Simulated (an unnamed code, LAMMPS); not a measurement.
# A ladder of settings on glassy 69CaO-31Al2O3 (mol %) (141 atoms), part 2 of 2

Aim: see how far forces, energy, pressure and gap of glassy 69CaO-31Al2O3 (mol %) (141 atoms) move when the settings change, and what each change costs. A setting counts as converged where the r.m.s. difference of forces stays under 1 % of the r.m.s. force.

unnamed code; Kohn-Sham DFT, PBE, PAW (set soft_2), plane waves.

The cell: 33 Ca, 30 Al and 78 O. The quench rate of 30 K/ps far exceeds what a furnace or splat quench reaches. The starting topology of bonds comes from the classical model. Only the Γ point is sampled in the main run, in a cell whose shortest periodic width is 12 Å.

So far. Step 10 (Cutoff 600 eV): Forces differ from the reference by 0.57 meV/Å r.m.s., 0.086 % of their size, well within a tolerance of 1 %; the energy by -3.4 meV/atom. Step 11 (Norm-conserving potentials (1240 eV)): Forces differ from the reference by 9.5 meV/Å r.m.s., 1.4 % of their size; the pressure by -0.15 GPa. It took 39 s and 14 cycles; the reference's time can't be set against it, since the two runs asked for unlike analyses.

## 13. The reference in detail

The comparisons rest on this run, so its electronic structure is set out here.

Neighbours are counted within 2.98 Å (O-Ca), 2.27 Å (O-Al).

Length of the force by element and coordination:

```csv
element,coordination,atoms,mean length of the force (eV/Å),spread,least,most
Al,all,30,0.700,0.286,0.182,1.45
Al,4,21,0.671,0.294,0.182,1.45
Al,5,6,0.894,0.221,0.624,1.26
Al,6,3,0.515,0.0588,0.445,0.589
Ca,all,33,0.667,0.197,0.232,1.07
Ca,5,5,0.619,0.172,0.346,0.790
Ca,6,12,0.641,0.269,0.232,1.07
Ca,7,12,0.727,0.121,0.509,0.958
Ca,8,4,0.626,0.0695,0.561,0.742
O,all,78,1.28,0.556,0.103,2.59
O,3,9,1.37,0.566,0.303,2.01
O,4,36,1.43,0.455,0.646,2.59
O,5,24,1.25,0.580,0.103,2.43
O,6,9,0.691,0.435,0.179,1.57
```

Intrinsic-atomic-orbital charges by element and coordination:

```csv
element,coordination,atoms,mean charge (e),spread,least,most
Al,all,30,1.15,0.0652,0.998,1.30
Al,4,21,1.15,0.049,1.04,1.26
Al,5,6,1.19,0.0829,1.07,1.30
Al,6,3,1.10,0.0784,0.998,1.19
Ca,all,33,1.74,0.0289,1.68,1.80
Ca,5,5,1.75,0.0143,1.73,1.77
Ca,6,12,1.73,0.035,1.69,1.80
Ca,7,12,1.74,0.0244,1.68,1.77
Ca,8,4,1.77,0.0131,1.75,1.78
O,all,78,-1.18,0.175,-1.65,-0.918
O,3,9,-1.01,0.0973,-1.24,-0.918
O,4,36,-1.10,0.101,-1.31,-0.941
O,5,24,-1.26,0.151,-1.62,-0.997
O,6,9,-1.45,0.117,-1.65,-1.32
```

States in the cell by windows of 1 eV, zero at the Fermi level; the larger projections on atomic orbitals stand beside the total:

```csv
from (eV),to (eV),total,O p,Al p,O s
-18,-17,39.9,0.3,5.1,28.6
-17,-16,55.4,0.3,6.2,43.7
-16,-15,46.5,0.2,3.4,38.2
-15,-14,7.5,0.0,0.1,6.5
-14,-7,0.0,0.0,0.0,0.0
-7,-6,7.1,5.4,0.4,0.2
-6,-5,27.4,20.8,1.8,0.8
-5,-4,42.3,32.9,4.8,1.3
-4,-3,69.7,57.3,7.0,1.5
-3,-2,98.9,87.3,4.2,1.2
-2,-1,123.6,114.5,1.7,0.6
-1,0,97.7,92.7,0.8,0.3
0,1,1.4,1.3,0.0,0.0
1,3,0.0,0.0,0.0,0.0
3,4,2.0,0.0,0.0,0.5
4,5,23.1,1.1,1.2,0.5
```

With fixed occupations the program's Fermi level is the highest filled level; weight inside the gap is the broadening of levels at its edges.

Between -26 and -18 eV lie 205 more states.

The stored curve holds about 822 of the 888 electrons; the rest, give or take the few that broadening carries across the Fermi level, lie in deeper levels below its range.

The levels nearest the highest filled one (over half full), pooled over k-points and spins:

```csv
level less the highest filled one (eV),occupation
-0.249,2
-0.232,2
-0.195,2
-0.183,2
-0.131,2
0,2
3.75,0
4.36,0
4.52,0
4.59,0
4.61,0
4.69,0
```

Valence density in the ac plane at fractional y = 0.409, with atoms of Ca and Al and O within 0.2 Å of it. It is the smooth field of the valence electrons, not physical close to the nuclei.

Ten steps, logarithmic in the rise over the least value, from '0' (0.0 e/Å³) to '9' (6.7 e/Å³), each cell a mean:
```
9752112221111223444321112222112479
7632122332110135787531222211001357
3211122332111236998632344421111123
1000011222344435776422356542222111
0000000013688753333212345432121110
0000000014799862111122223211111111
1000001223578643343222111000012221
3210123443233335786421000001111223
7642235765311136998531001122211257
9862235664310135787421012344321368
8752123443211123443322222344321257
4322233211123332222346543223221123
1134676421245553212479974212222110
0247998532235553212479864211112110
1236887421123332101245532000001011
3223443211222111012222210000000012
3211111112332100135542100000000013
3210000012332100146653100000000123
4320000112221000134542000000001345
5321222112211000133331100111112355
3223566421111111246643112454322244
2225788632223443356653235798631122
4334677522235664334543235898642234
8642343211124553222321124666432468
```
Columns run along a (12.0 Å), rows up along c (12.0 Å). Atoms in or near the plane, at fractional coordinates: Ca at (0.35, 0.77), Al at (0.64, 0.98), Al at (0.91, 0.09), Al at (0.26, 0.50), O at (0.77, 0.07), O at (0.50, 0.64), O at (0.00, 0.98), O at (0.14, 0.42), O at (0.50, 0.89).

ELF in the ac plane at fractional y = 0.409, with atoms of Ca and Al and O within 0.2 Å of it. It is the smooth field of the valence electrons, not physical close to the nuclei.

Ten even steps from '0' (0.01) to '9' (0.85), each cell a mean:
```
6983001221000112565400001233202797
9962012454200158989840012100001589
6410012454100169758841366641000136
0000001221245326999621478862011000
0000000003899941454100268861000000
0000000004999971000001113530001221
0000013311699832565201000000024431
2100157874122137999720000000012211
9950279998410179758950000133210158
9981168998410148989730001467620289
9950024553101112575212211256520169
4312442000024542111478873012211013
0158999500158886303797797201133310
0279779840268986202698896200234310
0159989741124663100268862000011000
2115887410000110000011210000000002
2100231000121000035651000000000001
2100000011110000158883000100000222
7631000123221000024431000000002578
8730121012221000233321000111102688
6313898400000001589985114787620256
2105999710102441389985128989940001
6413898501115873147774149968960146
8951232000003652012320027999731699
```
Columns run along a (12.0 Å), rows up along c (12.0 Å). Atoms in or near the plane, at fractional coordinates: Ca at (0.35, 0.77), Al at (0.64, 0.98), Al at (0.91, 0.09), Al at (0.26, 0.50), O at (0.77, 0.07), O at (0.50, 0.64), O at (0.00, 0.98), O at (0.14, 0.42), O at (0.50, 0.89).

Mean intrinsic-atomic-orbital charges: Al +1.15, Ca +1.74, O -1.18 e.

## 14. Structure statistics

Bonds and neighbours are counted at the geometry of the runs.

Density 3.28 g/cm³, 12.15 Å³ an atom.

g(r), total and by pair (bins of 0.2 Å):

```csv
r (Å),total,O-O,O-Ca,O-Al,Ca-Ca,Ca-Al,Al-Al
1.60,0.29,0.00,0.00,1.25,0.00,0.00,0.00
1.80,2.10,0.00,0.00,8.96,0.00,0.00,0.00
2.00,0.37,0.00,0.00,1.58,0.00,0.00,0.00
2.20,0.15,0.00,0.36,0.25,0.00,0.00,0.00
2.40,1.58,0.11,5.75,0.25,0.00,0.00,0.00
2.60,1.08,1.46,2.25,0.09,0.00,0.00,0.67
2.80,1.51,3.49,0.75,0.26,0.15,0.36,3.09
3.00,1.21,1.86,0.32,0.48,1.91,2.20,2.71
3.20,1.10,1.29,0.46,0.51,2.92,2.10,1.91
3.40,0.95,0.87,0.48,0.78,2.05,2.04,1.31
3.60,1.01,0.78,0.74,1.10,1.74,1.76,1.18
3.80,0.74,0.54,0.49,0.93,1.58,1.15,0.62
4.00,0.82,0.66,0.69,1.25,0.55,1.04,0.18
4.20,0.93,0.54,0.74,1.77,0.57,1.03,0.52
4.40,1.04,0.75,1.23,1.54,0.91,0.61,0.39
4.60,0.94,0.93,1.23,1.01,0.47,0.45,0.57
4.80,1.12,1.19,1.46,0.93,1.25,0.50,0.98
5.00,1.10,1.34,1.56,0.69,0.60,0.44,1.04
5.20,1.02,1.08,1.25,0.81,0.55,0.81,1.64
5.40,1.06,1.25,1.05,0.89,0.64,1.20,1.15
5.60,0.96,1.00,0.93,0.96,0.80,0.97,1.02
5.80,1.03,1.13,0.76,1.02,1.20,1.37,0.90
```

Bonds by pair of elements; cutoffs follow the first minimum of g(r), held within bounds set by covalent radii, and pairs that aren't listed don't count as bonded:

```csv
pair A-B,cutoff (Å),bonds,mean length (Å),spread (Å),shortest (Å),B about A,A about B
O-Ca,2.98,213,2.49,0.156,2.25,2.73,6.46
O-Al,2.27,132,1.80,0.103,1.65,1.69,4.4
```

How many atoms have how many bonded neighbours:

```csv
element,mean,3,4,5,6,7,8
Al,4.4,0,21,6,3,0,0
Ca,6.46,0,0,5,12,12,4
O,4.42,9,36,24,9,0,0
```

Oxygen atoms by the number of network formers (Si, P, Ge, B, Al, As, Ga) bound to them:

```csv
network formers bound to O,O atoms,per cent
0,5,6.4
1,26,33.3
2,35,44.9
3,12,15.4
```

Network units: each former by its oxygen neighbours and how many of them bridge to another former:

```csv
former,O neighbours,bridging O,atoms
Al,4,2,4
Al,4,3,11
Al,4,4,6
Al,5,3,1
Al,5,4,1
Al,5,5,4
Al,6,3,1
Al,6,5,1
Al,6,6,1
```

Rings of the network by King's shortest-path rule, up to 12 atoms, one path for each pair of neighbours; H, halogens, alkali and alkaline-earth atoms are left out, and the last column divides by all other atoms, bonded or not:

```csv
ring size (atoms),rings,per network atom
4,8,0.074
6,16,0.148
8,16,0.148
10,14,0.13
12,8,0.074
```

First main peaks of g(r), for some of the pairs, lie near 2.8 Å (O-O), 2.4 Å (O-Ca), 1.8 Å (O-Al), 3.2 Å (Ca-Ca) and 2.9 Å (Al-Al). By these cutoffs 70 % of Al atoms have 4, 36 % of Ca atoms have 6 and as many 7 and 46 % of O atoms have 4 bonded neighbours. 45 % of the oxygens bridge two formers (Al) and 33 % are non-bridging; 15 % join three; 6 % join none. The commonest Al unit has 4 oxygens, 3 of them shared with other formers (11 of 30 atoms). Rings of 6 and 8 atoms are the most common (26 % each of those counted); sizes run from 4 to 12, where the search stops.

A closer look about Al51, which has 5 bonded neighbours where the commonest count for Al is 4: 13 atoms, nearest first, numbered in the order of the input, with positions taken from that point.

```csv
atom,x,y,z,distance (Å),bonds,intrinsic-atomic-orbital charge (e),Fx,Fy,Fz (eV/Å)
Al51,0.00,0.00,0.00,0.00,5,1.19,-0.58,-0.77,-0.16
O120,1.50,-0.34,-0.86,1.76,3,-1.02,1.62,0.91,0.78
O113,-0.56,1.65,-0.46,1.80,4,-1.09,0.43,0.43,0.96
O69,0.75,0.04,1.71,1.87,4,-1.07,1.10,0.14,-0.49
O73,-1.65,-0.24,1.02,1.95,4,-0.97,-0.46,0.29,-0.56
O141,-0.78,-0.95,-1.73,2.13,4,-1.16,-1.02,-0.01,0.19
Al43,-0.71,-0.43,2.55,2.68,4,1.20,-0.54,0.48,-0.29
Al34,0.95,-1.16,-2.26,2.71,4,1.12,-0.42,-0.16,0.41
O116,0.14,-2.72,0.73,2.82,4,-1.24,-1.52,0.07,1.09
Al49,-1.48,2.23,-1.79,3.22,4,1.13,-0.33,0.08,0.15
Ca10,-1.83,2.23,1.56,3.28,6,1.77,0.06,0.19,-0.11
Ca23,-1.75,-2.82,-0.62,3.38,5,1.77,0.34,0.34,0.52
O74,1.32,-2.87,-1.77,3.62,4,-1.10,0.22,-0.15,-1.32
```

The column of bonds counts only the pairs O-Ca within 2.98 Å, O-Al within 2.27 Å; other neighbours, such as metal atoms beside each other in a compound, aren't counted, and periodic images can show an atom twice.

## 15. What came out

```
free energy per atom                             : -854.9512 eV/atom
pressure                                         : 5.173 GPa
r.m.s. force component                           : 0.6621 eV/Å
gap (highest filled to lowest empty level) : 3.749 eV
wall time of the 9 DFT runs                      : 5.5 min
```

Tightening the reference moves its forces by 0.086 % with a cutoff of 600 eV, 0.28 % with the k-mesh 2×2×2 and 0.0013 % with the preset high at the same cutoff, within the tolerance. Of the other numerical variants, cutoff 200 eV (70 %) lies over 1 %. Among the changes of functional, dispersion, potentials or spin set against this reference, functional HSE06 moves the forces most, by 112 meV/Å r.m.s. (17 %). The gap changes by +1.57 eV with HSE06.

Between filled and empty levels lie 3.75 eV (at Γ alone); a semilocal functional tends to put such gaps too low. In a disordered cell it changes from sample to sample, and tail or defect levels can set it. With the cutoffs above, 70 % of Al atoms have 4, 36 % of Ca atoms have 6 and as many 7 and 46 % of O atoms have 4 bonded neighbours. 45 % of the oxygens bridge two formers (Al) and 33 % are non-bridging; 15 % join three; 6 % join none.

**Limits.** The geometry was minimised with a classical potential after classical dynamics and isn't relaxed at this level: its force components are 0.66 eV/Å r.m.s. The pressure of 5.2 GPa belongs to a cell and atoms that aren't relaxed at this level.

Measured cost of this study's runs, whether or not they are used above (Ca11Al10O26, 141 atoms), on shared hosts:

| program | run | level | k-mesh | cutoff | hardware | runs | wall time |
| --- | --- | --- | --- | --- | --- | --- | --- |
| unnamed code | SCF and DOS | PBE | 1×1×1 | 420 eV | 8 threads of AMD EPYC 9R45 (Zen 5) | 2 | 9.2 to 9.7 s each |
| unnamed code | SCF and DOS | PBE | 2×2×2 | 420 eV | 8 threads of AMD EPYC 9R45 (Zen 5) | 1 | 87 s |
| unnamed code | SCF and DOS (altered settings) | PBE | 1×1×1 | 200 eV | 8 threads of AMD EPYC 9R45 (Zen 5) | 1 | 3.9 s |
| unnamed code | SCF and DOS | – | 1×1×1 | 420 eV | 8 threads of AMD EPYC 9R45 (Zen 5) | 1 | 12 s |
| unnamed code | SCF and DOS | BLYP | 1×1×1 | 420 eV | 8 threads of AMD EPYC 9R45 (Zen 5) | 1 | 8.2 s |
| unnamed code | SCF and DOS | HSE06 | 1×1×1 | 420 eV | 8 threads of AMD EPYC 9R45 (Zen 5) | 1 | 2.5 min |
| unnamed code | SCF and DOS | PBE | 1×1×1 | 600 eV | 8 threads of AMD EPYC 9R45 (Zen 5) | 1 | 12 s |
| unnamed code | SCF and DOS | PBE | 1×1×1 | 1240 eV | 8 threads of AMD EPYC 9R45 (Zen 5) | 1 | 39 s |

[Logs are printed without paths, hosts, clocks, repeated set-up lines and the standing remarks that a program may print on its own settings, such as how far it seeks lower states.]

[Hosts, paths, dates, database ids (printed as entryN), source tags and the programs' standing remarks are cut or masked in the printed files.]
